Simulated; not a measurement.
## A low-energy model for ReSe2 (1T sheet): bands, U and J

Aim: U, U′ and J for the Re t2g shell of ReSe2 (1T sheet).

Calculated with an electronic-structure code; non-magnetic PBE, then constrained RPA, plane waves, PAW.

## 1. The structure

The cell holds 3 atoms: 1 Re and 2 Se. Its edges and angles: a = 3.207 Å, b = 3.207 Å, c = 29.947 Å, α = 90.0°, β = 90.0°, γ = 120.0°. Vacuum lies along c.

The structure was relaxed with PBE. The structure was generated from a model, not taken from a measurement. At the settings of the band run the largest force is still 0.07 eV/Å. The runs that relaxed it are not among those shown. The program's search for lower electronic states was switched off, so nothing shows that the state found is the lowest. Spin-orbit coupling is left out unless a step names it. The default PAW set here is soft_2. Its files were made with PBE. The Coulomb interaction is cut off across the vacuum.

## 2. PBE bands and orbital weights

This step: DFT, PBE, plane waves, PAW.

input.yaml reads:

```yaml
crystal:
  lattice:
    - [0.0, 2.2674625, 2.2674625]
    - [2.2674625, -2.2674625, 0.0]
    - [17.28985399, 17.28985399, -17.28985399]
  atoms:
    - { symbol: Re, position: [0.0, 0.0, 0.3184544851] }
    - { symbol: Se, position: [0.3333333333, 0.6666666667, 0.3772220852] }
    - { symbol: Se, position: [0.6666666667, 0.3333333333, 0.259686885] }
  periodic: [true, true, false]
kpoints:
  mp_grid: { grid: [12, 12, 1] }
  band_path:
    path:
      - [0.0, 0.0, 0.0]
      - [0.5, 0.0, 0.0]
      - [0.33333333, 0.33333333, 0.0]
      - [0.0, 0.0, 0.0]
    npoints: 10
hamiltonian:
  xc: pbe
scf:
  occupations: { method: gaussian, width: 0.08 }
  n_extra_bands: 19
  max_iter: 150
  lower_state_search: "off"
output:
  eigenvalues: true
  forces: true
  stress: true
  fatbands: true
  write_density: true
  write_potential: true
  elf: true
  volumetric_format: npy
```

Run with:

```sh
dft run input.yaml --threads 4 --pin off --max-ram 14745MiB --backend cpu --events-out ev --progress --plain --runs-dir out
```

Numbers of over 12 decimals in the logs are rounded to 6 here.

The program printed:

```text
scf.n_extra_bands = 19 over 24 filled bands (N_el = 47.0): the run solves 43 bands
Engine: dft, aarch64-unknown-linux-gnu
Pseudopotentials: kind: paw
Pseudopotential: Re, paw, valence charge 15, recommended cutoff 420 eV (normal), Re.paw
Pseudopotential: Se, paw, valence charge 16, recommended cutoff 420 eV (normal), Se.paw
Functional definition: PBE
  parameter kappa = 0.804
  parameter beta = 0.066725
  exchange = pbe_x(kappa = kappa, mu = beta*pi^2/3)
  correlation = pbe_c(beta = beta)
Crystal: 3 atoms, lattice volume = 266.681 Å³
Basis set: ecut = 420 eV, 5309 PW (Γ), exchange–correlation on 48×48×432 points (8 copies of the dense FFT grid, shifted against one another)
Bands: 43, of which v1, the nominal top of the filled ones, is band 24 counted from 1 (23 counted from 0)
Symmetry: 12 space group operations
Space group: P-3m1 (ITA 164), of the structure as read, at distance tolerance 6.4e-5 Å
k-points: 19 of 144
Non-local potential: Re, projectors of the file, l = 0: 3, l = 1: 2, l = 2: 2, l = 3: 1
Non-local potential: Se, projectors of the file, l = 0: 2, l = 1: 2, l = 2: 3, l = 3: 1
PAW form: soft (Blöchl's): semilocal exchange-correlation on the pseudo side does not see the compensation charge
PAW one-centre angular grid: Re, 590 points (default); XC on 64 Gauss nodes
PAW one-centre angular grid: Se, 590 points (default); XC on 64 Gauss nodes
Initial density: superposition of atomic densities (neutral atoms: chi_scale 0, normalization atom), corrected by the library's trained network
Initial wavefunctions: pseudopotential atomic-orbital guess
Functional: x = pbe(κ = 0.804, μ = 0.219515), c = pbe(β = 0.066725)
SCF iter   1: F=—  HF=-21806.324458 eV  |F-HF|=—  |Δ(HF+E_count)|=         —  Δρ=4.53e-3  dr2=1.98e-1  ethr=1.77e-3  ⟨swp⟩=11.6  Hψ=5711  notcnv=0  defer=143
preconditioner: auto → LDOS  [metal: Δε(μ)=0.031 eV  Ē_g=13.378 eV  σ=0.080 eV  W_gap=0.21  n_scr=18 (ndim 8)  ℏωp=9.9 eV  f_vac=0.755  D(μ)=2.15/eV (n_scr^D=10)  β→1.0]
SCF iter   2: F=—  HF=-21806.304376 eV  |F-HF|=—  |Δ(HF+E_count)|=   2.01e-2  Δρ=1.96e-3  dr2=1.04e-2  ethr=4.22e-4  ⟨swp⟩=2.9  Hψ=1318  notcnv=0  defer=252
SCF iter   3: F=—  HF=-21806.303187 eV  |F-HF|=—  |Δ(HF+E_count)|=   1.19e-3  Δρ=4.46e-4  dr2=1.69e-3  ethr=2.21e-5  ⟨swp⟩=3.2  Hψ=1120  notcnv=0  defer=252
SCF iter   4: F=—  HF=-21806.303093 eV  |F-HF|=—  |Δ(HF+E_count)|=   9.48e-5  Δρ=1.40e-4  dr2=8.86e-5  ethr=3.59e-6  ⟨swp⟩=2.9  Hψ=936  notcnv=0  defer=252
SCF iter   5: F=—  HF=-21806.303074 eV  |F-HF|=—  |Δ(HF+E_count)|=   1.82e-5  Δρ=2.29e-5  dr2=3.94e-6  ethr=1.89e-7  ⟨swp⟩=3.5  Hψ=1070  notcnv=0  defer=252
SCF iter   6: F=—  HF=-21806.303075 eV  |F-HF|=—  |Δ(HF+E_count)|=   9.65e-7  Δρ=7.62e-6  dr2=1.26e-7  ethr=8.38e-9  ⟨swp⟩=4.2  Hψ=1206  notcnv=0  defer=252
SCF iter   7: F=-21806.303076 eV  HF=-21806.303076 eV  |F-HF|=1.44e-8  |Δ(HF+E_count)|=   2.88e-7  Δρ=1.55e-6  dr2=1.15e-8  ethr=2.13e-10  ⟨swp⟩=33.3  Hψ=10563  notcnv=0
SCF 1 converged in 7 iterations: F = -21806.303076 eV  dr2 = 1.15e-8
  greatest PAW one-centre occupation: 1.000 electrons in one spin orbital (limit 2), on the Se atom at site 2 (counted from 0), in its partial waves of l = 2
NSCF: frozen V_eff on 31 k-points
WARN: The input density's exchange-correlation potential varies sharply where the density is thin. Do not read a vacuum level from v_tot or v_xc, or from such a field of the output density. On a cell that repeats whose density bears no net charge and no dipole along the vacuum's axis use v_es (v_loc + v_h of the components); under efield.dipole_correction with no amplitude use v_es + v_field, which holds any external [...]
SCF converged after 7 iterations
Free energy (F): -21806.303076 eV
Harris-Foulkes:  -21806.303076 eV  (|F-HF|=1.44e-8)
Internal energy: -21806.295102 eV  (E = F + TS)
E sigma→0 (E₀):  -21806.299089 eV
Entropy (-TS):   -0.007974 eV (-2.658 meV/atom)
Fermi energy:    -4.431008 eV
--- Per-component energies (eV) ---
  E_band       = -1706.849537
  E_kinetic    = 775.581926
  E_local      = -133936.833509  (includes V_loc(G=0)·N_el)
  E_nonlocal   = -1139.294062
  E_hartree    = 66399.776208
  E_xc         = -610.960583
  E_vxc        = -498.741142  (∫ρ·V_xc dr)
  E_paw        = -12482.784672  (= ΣΔE_a)
  E_vpaw       = 292.893383  (= ΣTr[D̂ρ^β])
  E_aug_tail   = -0.001327  (compensation charges beyond the density's cutoff)
  E_ewald      = 59188.220917
  E_smearing   = -0.007974  (= −TS)
  E_closure    = -0.000000  (closes the sum)
  Σ components = -21806.303076   (vs F -21806.303076, Δ=0.00e0)
--- Forces (eV/Å), atoms counted from 1 ---
  atom   1  Re     0.00000000     0.00000000     0.00000000
  atom   2  Se     0.03995867     0.03995867    -0.03995867
  atom   3  Se    -0.03995867    -0.03995867     0.03995867
  max |Σ_I F_I| component: 1.39e-17 eV/Å
--- 2D stress c σ (N/m, compression-positive) ---
       -0.494273       0.247136      -0.247136
        0.247136      -0.494273      -0.247136
       -0.247136      -0.247136      -0.494273
  P = ½ c Tr σ = -0.7414 N/m
--- Band table (eV; the first three rows and the last of 19) ---
  k-point 0: bands = [... 20 lower, -6.6107, -5.7904, -5.7904, -3.8237, -3.8237, -1.3073 (-1.3073°), -1.3073 (-1.3073°), -0.9283 (-0.9289°), ... 15 higher]
  k-point 1: bands = [... 20 lower, -6.6489, -6.0413, -5.9722, -4.1839, -3.7208, -1.8824, -1.4041 (-1.4041°), -0.6921 (-0.6932°), ... 15 higher]
  k-point 2: bands = [... 20 lower, -7.0364, -6.3580, -6.2612, -4.5449, -3.6261, -2.6754, -1.5513, -0.2304 (-0.2317°), ... 15 higher]
  k-point 18: bands = [... 20 lower, -8.6385, -8.6385, -4.7115, -4.7115, -4.0948, -1.8630, -1.8630, -0.0770, ... 15 higher]
  ° read free of the cell's end (the report's vacuum.weakly_bound_levels)
```

It took 9.4 s on 4 threads of Arm Neoverse V1, shared host; peak memory 0.71 GiB; 36 s of CPU time.

Reading the cycles: dr2 is the Hartree energy of the density residual (eV), the measure of convergence; HF is the Harris–Foulkes estimate of the energy, which meets the free energy F at convergence.

Electronic bands along the path, in eV, zero at the Fermi level:

| point | band 20 | band 21 | band 22 | band 23 | band 24 | band 25 | band 26 | band 27 |
| --- | --- | --- | --- | --- | --- | --- | --- | --- |
| Γ | -3.50 | -2.18 | -1.36 | -1.36 | 0.61 | 0.61 | 3.12 | 3.12 |
| halfway | -3.36 | -2.84 | -2.27 | -1.83 | -0.17 | 0.73 | 1.74 | 2.84 |
| M | -3.86 | -3.15 | -2.96 | -1.25 | 0.71 | 1.02 | 2.88 | 2.99 |
| halfway | -4.36 | -4.09 | -3.31 | -1.20 | 0.53 | 0.86 | 1.86 | 3.03 |
| K | -4.37 | -4.21 | -4.21 | -0.28 | -0.28 | 0.34 | 2.57 | 2.57 |
| halfway | -3.87 | -3.32 | -2.41 | -1.40 | -0.34 | 0.55 | 1.69 | 2.62 |
| Γ | -3.50 | -2.18 | -1.36 | -1.36 | 0.61 | 0.61 | 3.12 | 3.12 |

Of the projections kept (Re 5d, Se 4p), the largest for each band there; the rest of the weight can lie on other orbitals:

| point | band 20 | band 21 | band 22 | band 23 | band 24 | band 25 | band 26 | band 27 |
| --- | --- | --- | --- | --- | --- | --- | --- | --- |
| Γ | Re 5d 0.75 | Re 5d 0.69 | Re 5d 0.96 | Re 5d 0.96 | Se 4p 0.99 | Se 4p 0.99 | Se 4p 0.73 | Se 4p 0.73 |
| M | Re 5d 0.59 | Se 4p 0.93 | Re 5d 0.73 | Se 4p 0.97 | Re 5d 1.00 | Re 5d 0.74 | Se 4p 0.59 | Re 5d 0.31 |
| K | Se 4p 0.97 | Se 4p 0.56 | Se 4p 0.56 | Re 5d 0.64 | Re 5d 0.64 | Re 5d 0.79 | Re 5d 0.49 | Re 5d 0.49 |
| Γ | Re 5d 0.75 | Re 5d 0.69 | Re 5d 0.96 | Re 5d 0.96 | Se 4p 0.99 | Se 4p 0.99 | Se 4p 0.73 | Se 4p 0.73 |

Electrostatic potential energy in the ca plane at fractional y = 0.333, with atoms of Se within 0.2 Å of it. With pseudopotentials it is smooth inside the atoms' cores, unlike the true potential.

Values in eV, 5 rows by 16 columns, each cell a mean:
```
  0   0   0   0   0  -1 -12 -20  -9  -6  -4  -3   0   0   0   0
  0   0   0   0   0  -1 -16 -15 -10  -3  -2  -1   0   0   0   0
  0   0   0   0   0  -1 -13 -20  -9  -5  -4  -3   0   0   0   0
  0   0   0   0   0   0  -3  -6 -12 -14 -12  -7  -1   0   0   0
  0   0   0   0   0   0  -3  -6 -13 -15 -12  -7  -1   0   0   0
```
Columns run along c (16.0 Å, from fractional 0.02 to 0.56 of the cell; values clipped at the 3rd and 97th percentile), rows up along a (3.2 Å). Atoms in or near the plane, at fractional coordinates: Se at (0.26, 0.67).

Valence density in the ca plane at fractional y = 0.333, with atoms of Se within 0.2 Å of it. It is the smooth field of the valence electrons, not physical close to the nuclei.

Ten steps, logarithmic in the rise over the least value, from '0' (0 e/Å³) to '9' (27 e/Å³), each cell a mean:
```
00000000000000000123322111111110000000000000
00000000000000001257852111100000000000000000
00000000000000001269962111000000000000000000
00000000000000001247742111100000000000000000
00000000000000000123322111111111000000000000
00000000000000000011111222222221000000000000
00000000000000000000111233222221000000000000
00000000000000000011111222222221000000000000
```
Columns run along c (16.0 Å, from fractional 0.02 to 0.56 of the cell), rows up along a (3.2 Å). Atoms in or near the plane, at fractional coordinates: Se at (0.26, 0.67).

(Continued in part 2 of 3.)

[Paths, hosts, dates, memory and timing lines, banners, echoed tables and standing remarks are left out of the program output.]

[Logs are printed without paths, hosts, clocks, repeated set-up lines and the standing remarks that a program may print on its own settings, such as how far it seeks lower states.]

[Runs of the session that timed out or met a known fault of the program may be left out.]

[Hosts, paths, dates, database ids (printed as entryN), source tags and the programs' standing remarks are cut or masked in the printed files.]
